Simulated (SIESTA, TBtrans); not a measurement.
# Green-function transport: 4 layers of MgO(001) between V(100) leads (relaxed at zero bias, lead layers held), part 3 of 3

Aim: how much does the transmission of 4 layers of MgO(001) between V(100) leads (relaxed at zero bias, lead layers held) hang on the level of theory, and what does each level cost? The current runs along the third cell vector; the first and last atoms are layers of the leads.

SIESTA 5.4.2 and TBtrans 5.4.2; PBE, numerical atomic orbitals (DZP), PseudoDojo norm-conserving files converted to PSML; other levels are named step by step (the session's first sound run).

So far, conductance (G₀): step 5 (transmission at zero bias, case PBE, DZP, periodic) 6.0e-5. Also open channels of the lead: step 5 2.54.

## Step 6: Self-consistent junction, 0 V, case basis SZP

This step: PBE, numerical atomic orbitals (SZP), PseudoDojo norm-conserving files converted to PSML; periodic run of the junction (SIESTA 5.4.2).

Changed here: basis SZP. A smaller basis is cheaper as a rule and a larger one more complete; the conductance shows what that is worth. The electrode was run again at this level first.

Contents of DEV.fdf:

```
SystemLabel DEV
NumberOfAtoms 24
NumberOfSpecies 3
%block ChemicalSpeciesLabel
  1 23 V
  2 8 O
  3 12 Mg
%endblock ChemicalSpeciesLabel
LatticeConstant 1.0 Ang
%block LatticeVectors
  2.990000 0.000000 0.000000
  0.000000 2.990000 0.000000
  0.000000 0.000000 33.085000
%endblock LatticeVectors
AtomicCoordinatesFormat Ang
%block AtomicCoordinatesAndAtomicSpecies
  0.000000 0.000000 0.747500 1
  1.495000 1.495000 2.242500 1
  0.000000 0.000000 3.737500 1
  1.495000 1.495000 5.232500 1
  0.000000 0.000000 6.727500 1
  1.495000 1.495000 8.222500 1
  -0.000000 0.000000 9.787400 1
  1.495000 1.495000 11.119907 1
  1.495000 1.495000 13.342896 2
  0.000000 0.000000 13.315378 3
  0.000000 0.000000 15.476562 2
  1.495000 1.495000 15.489329 3
  1.495000 1.495000 17.608529 2
  -0.000000 0.000000 17.595725 3
  0.000000 0.000000 19.742388 2
  1.495000 1.495000 19.769688 3
  0.000000 0.000000 21.965019 1
  1.495000 1.495000 23.297610 1
  0.000000 0.000000 24.862500 1
  1.495000 1.495000 26.357500 1
  0.000000 0.000000 27.852500 1
  1.495000 1.495000 29.347500 1
  0.000000 0.000000 30.842500 1
  1.495000 1.495000 32.337500 1
%endblock AtomicCoordinatesAndAtomicSpecies
XC.Functional GGA
XC.Authors PBE
PAO.BasisSize SZP
PAO.EnergyShift 0.01 Ry
PAO.SplitNorm 0.15
Mesh.Cutoff 300 Ry
ElectronicTemperature 300 K
Spin non-polarized
MaxSCFIterations 200
SCF.MustConverge true
SCF.DM.Tolerance 0.0001
SCF.H.Tolerance 0.001 eV
SCF.Mixer.Method Pulay
SCF.Mixer.Weight 0.05
SCF.Mixer.History 10
WriteMullikenPop 1
%block kgrid.MonkhorstPack
  10 0 0 0.0
  0 10 0 0.0
  0 0 2 0.0
%endblock kgrid.MonkhorstPack
%block TS.Elecs
  Left
  Right
%endblock TS.Elecs
%block TS.Elec.Left
  HS ELEC.TSHS
  DM-init bulk
  chemical-potential Left
  semi-inf-direction -A3
  electrode-position 1
  bulk true
  Eta 0.0001 eV
  Out-of-core true
  tbt.Out-of-core false
%endblock TS.Elec.Left
%block TS.Elec.Right
  HS ELEC.TSHS
  DM-init bulk
  chemical-potential Right
  semi-inf-direction +A3
  electrode-position end -1
  bulk true
  Eta 0.0001 eV
  Out-of-core true
  tbt.Out-of-core false
%endblock TS.Elec.Right
%block TS.ChemPots
  Left
  Right
%endblock TS.ChemPots
%block TS.ChemPot.Left
  mu V/2
  contour.eq
    begin
      C-Left
      T-Left
    end
%endblock TS.ChemPot.Left
%block TS.Contour.C-Left
  part circle
  from -100.0 eV + V/2 to -10 kT + V/2
  points 40
  method g-legendre
%endblock TS.Contour.C-Left
%block TS.Contour.T-Left
  part tail
  from prev to inf
  points 10
  method g-fermi
%endblock TS.Contour.T-Left
%block TS.ChemPot.Right
  mu -V/2
  contour.eq
    begin
      C-Right
      T-Right
    end
%endblock TS.ChemPot.Right
%block TS.Contour.C-Right
  part circle
  from -100.0 eV - V/2 to -10 kT - V/2
  points 40
  method g-legendre
%endblock TS.Contour.C-Right
%block TS.Contour.T-Right
  part tail
  from prev to inf
  points 10
  method g-fermi
%endblock TS.Contour.T-Right
TS.Elecs.Neglect.Principal true
TS.Contours.Eq.Pole 2.5 eV
%block TS.Contours.nEq
  neq
%endblock TS.Contours.nEq
%block TS.Contour.nEq.neq
  part line
  from -|V|/2 - 5 kT to |V|/2 + 5 kT
  delta 0.02 eV
  method mid-rule
%endblock TS.Contour.nEq.neq
Diag.ParallelOverK true
SaveElectrostaticPotential true
DM.UseSaveDM true
SolutionMethod diagon
TS.HS.Save true
```

Run with:

```bash
$ OMP_NUM_THREADS=1 mpirun -n 4 siesta DEV.fdf > szp.scf0.out
```

Log:

```text
[...]
initatomlists: Number of atoms, orbitals, and projectors:     24   276   372
siesta: k-grid: Number of k-points = 116
Attempting to read DM from file... Failed...
InitMesh: MESH = 32 x 32 x 360 = 368640
[...]
iscf     Eharris(eV)        E_KS(eV)     FreeEng(eV)     dDmax    Ef(eV) dHmax(eV)
[...]
scf:   33   -40386.789075   -40386.789072   -40386.849609  0.000124 -5.262975  0.003219
   scf:   34   -40386.789077   -40386.789074   -40386.849609  0.000015 -5.262991  0.001872
   scf:   35   -40386.789074   -40386.789074   -40386.849609  0.000013 -5.263034  0.001209
   scf:   36   -40386.789092   -40386.789083   -40386.849609  0.000048 -5.263016  0.000521
[...]
SCF Convergence by DM+H criterion
max |DM_out - DM_in|         :     0.0000477221
max |H_out - H_in|      (eV) :     0.0005210004
SCF cycle converged after 36 iterations
siesta:         Total =  -40386.789083
siesta:         Fermi =      -5.263016
Job completed
```

Run time: 1.8 min. Hardware: 4 MPI ranks of Arm Neoverse V2, shared host; peak memory 0.98 GiB.

This step gave:

| Item | Value |
| --- | --- |
| free energy | -40386.8496 eV |
| Fermi energy | -5.263 eV |
| orbitals | 276 |
| lead step | 0.01370 eV |

Counted from each run's Fermi level, the end layer's on-site energies lie 0.014 eV from those of the bulk electrode, a small step on average. The largest force on an atom between the electrode layers is 0.52 eV/Å.

## Step 7: T(E) at 0 V, case basis SZP

This step: PBE, numerical atomic orbitals (SZP), PseudoDojo norm-conserving files converted to PSML; Hamiltonian of the periodic cell between leads' self-energies (TBtrans 5.4.2).

Contents of TBT.fdf:

```
TS.Voltage 0 eV
TBT.HS DEV.TSHS
%block TBT.k
  18 0 0 0.0
  0 18 0 0.0
  0 0 1 0.0
%endblock TBT.k
%block TBT.Contour.line
  from -1.02 eV to 1.02 eV
  delta 0.04 eV
  method mid-rule
%endblock TBT.Contour.line
TBT.T.Bulk true
TBT.DOS.Gf true
TBT.T.Eig 0
TBT.Elecs.Eta 0.0001 eV
%include DEV.fdf
```

Run with:

```bash
$ OMP_NUM_THREADS=1 mpirun -n 4 tbtrans TBT.fdf > szp.tbt0.out
```

Log:

```text
[set-up: chosen lines alone; mixer, timer, moment and ruler lines and repeats of a warning are left out throughout]
                           *  WELCOME TO TBtrans  *
reinit: Reading from file TBT.fdf
reinit: System Label: DEV
tbt: Number of transport k-points = 164
tbt: Electronic temperature (reference)             =  300.0000 K
tbt: No applied bias
tbt:           >> Electrodes <<
tbt: >> Left
tbt:   Chemical shift                               =    0.000000 eV
tbt:   Electronic temperature                       =  300.000000 K
[...]
tbt:   Chemical shift                               =    0.000000 eV
tbt:   Electronic temperature                       =  300.000000 K
tbt:   Electrode self-energy imaginary Eta          =  0.1000E-03 eV
ts:              >> TBtrans contour <<
 Left principal cell is perfect!
 Right principal cell is perfect!
Region (12): [A]-device
  [ 7 -- 18 ]
  [ 1 -- 6 ]
  [ 19 -- 24 ]
  [ 14 -- 18 ]
Region (3): [TRI] device region
tbt: [memory] sum of electrode and sparse: 6.919 MB
tbt: Estimated file size of DEV.TBT.nc: 8.912 MB
[...]
Currents (ensure entire Fermi function window):
Left -> Right, V [V] / I [A]:  0.00000     V /  0.00000     A
Left -> Right, V [V] / P [W]:  0.00000     V /  0.00000     W
```

Run time: 90 s. Hardware: 4 MPI ranks; peak memory 0.2 GiB.

This step gave:

* transmission at the Fermi level: 5.41e-4
* open channels of the lead: 2.562
* conductance: 3.40e-4 G₀
* conductance per area: 2.95e11 S/m²

One spin. The transmission by energy, zero at the Fermi level:

```
energy (eV)  transmission
     -1.000       0.00211
     -0.920        5.8e-4
     -0.800        5.3e-4
     -0.720       0.00230
     -0.680        0.0269
     -0.600        3.1e-4
     -0.520        1.1e-4
     -0.440        1.5e-4
     -0.320        3.0e-4
     -0.240        3.9e-4
     -0.160       0.00283
     -0.040        2.3e-4
      0.000        5.4e-4
      0.040        9.2e-5
      0.160        2.1e-4
      0.240       0.00338
      0.280        0.0255
      0.320       0.00163
      0.440       0.00115
      0.520        1.9e-4
      0.600        7.7e-4
      0.680        0.0339
      0.720       0.00761
      0.800       0.00291
      0.920       0.00601
      1.000        0.0248
```

The conductance is 3.4e-4 G0, 5.7 times that of the case PBE, DZP, periodic. That is a thermal mean; T at the Fermi level itself gives 5.4e-4 G0, and T(E) is not smooth near it. Per area that is a resistance of 3.39 Ω µm².

## Step 8: The ladder of levels

This step: transmission of one junction over levels of basis, functional and code, with cost (SIESTA post-processed).

The levels are set side by side. They share one geometry, unless a row names other leads, so they differ by the settings that each row names.

Times from shared hosts. Ladder, by row:

```
             level  program  T at E_F, sum over listed spins  conductance (G0)  r.m.s. of T(E) from the first row  core-minutes, all zero-bias steps
PBE, DZP, periodic  TBtrans                          3.84e-5           5.95e-5                                  0                              34.97
         basis SZP  TBtrans                          5.41e-4           3.40e-4                           0.007368                              13.95
```

1e-10 stands for smaller values and for energies where a level's lead has no channel. Transmission against energy, zero at the Fermi level:

```
energy (eV)  PBE, DZP, periodic  basis SZP
     -1.000              6.5e-5    0.00211
     -0.920              6.8e-5     5.8e-4
     -0.880              1.1e-4     8.3e-4
     -0.800              1.3e-4     5.3e-4
     -0.720              7.8e-5    0.00230
     -0.640              6.4e-5    0.00136
     -0.600              7.0e-5     3.1e-4
     -0.520              5.5e-5     1.1e-4
     -0.440              3.6e-5     1.5e-4
     -0.360              7.4e-5     1.8e-4
     -0.320              8.1e-5     3.0e-4
     -0.240              6.8e-5     3.9e-4
     -0.160              6.2e-5    0.00283
     -0.120              5.4e-5    0.00159
     -0.040              3.8e-5     2.3e-4
      0.000              3.8e-5     5.4e-4
      0.040              1.3e-4     9.2e-5
      0.120              6.6e-5     2.5e-4
      0.160              7.3e-5     2.1e-4
      0.240              1.0e-3    0.00338
      0.280             0.00493     0.0255
      0.320             0.00416    0.00163
      0.360             0.00113    0.00402
      0.440              7.1e-5    0.00115
      0.520              8.9e-5     1.9e-4
      0.600              1.9e-4     7.7e-4
      0.640              3.9e-4    0.00304
      0.720             0.00220    0.00761
      0.800              0.0129    0.00291
      0.880             0.00827    0.00364
      0.920             0.00681    0.00601
      1.000              0.0109     0.0248
```

## Step 9: Summary of results

```yaml
conductance_pbe_dzp_periodic: 6.0e-5 G₀
conductance_basis_szp: 3.4e-4 G₀
largest_force_component_left_on_a_free_atom_in_the_relaxation_shown_at_its_settings: 0.0893 eV/Å
```

In words: The conductance is 6.0e-5 G0 by PBE, DZP, periodic and spans 6.0e-5 (PBE, DZP, periodic) to 3.4e-4 G0 (basis SZP) over the 2 levels of the ladder counted here; side tests aren't counted. So the choice decides the result. In the case PBE, DZP, periodic the junction passes 0.0024 % of what the lead's channels allow, which is tunnelling. A band edge or a sharp feature lies within a few thermal energies of the Fermi level, so the conductance differs from T(E_F), and it and the thermopower move with small shifts of the levels. Among rungs that give a conductance the cost spans 14 to 35 core-minutes on shared hosts, where costs within about 30 % count as alike and the number of cycles enters too; no other level comes within 10 % of the conductance by PBE, DZP, periodic. In the case basis SZP T(E) doesn't run one way near the Fermi level; it lies from 8.7e-5 to 8.3e-4 within 0.08 eV. The transverse mesh and the energy step were not refined, so the conductance is not shown to be converged. The barrier is strained to the lead's lattice, with one termination and registry; semilocal functionals give it too small a gap. Of the session's 8 records, 1 is not shown: repeated electrode runs and relaxations, cycles of the same form as earlier ones, some side tests of settings, or summaries that rest on unsound runs.

[Logs are printed without paths, hosts, clocks, repeated set-up lines and the standing remarks that a program may print on its own settings, such as how far it seeks lower states.]

[Hosts, paths, dates, database ids (printed as entryN), source tags and the programs' standing remarks are cut or masked in the printed files.]

[The hand estimate by Mott's formula is printed only where it lies within 25 % of the full integral.]
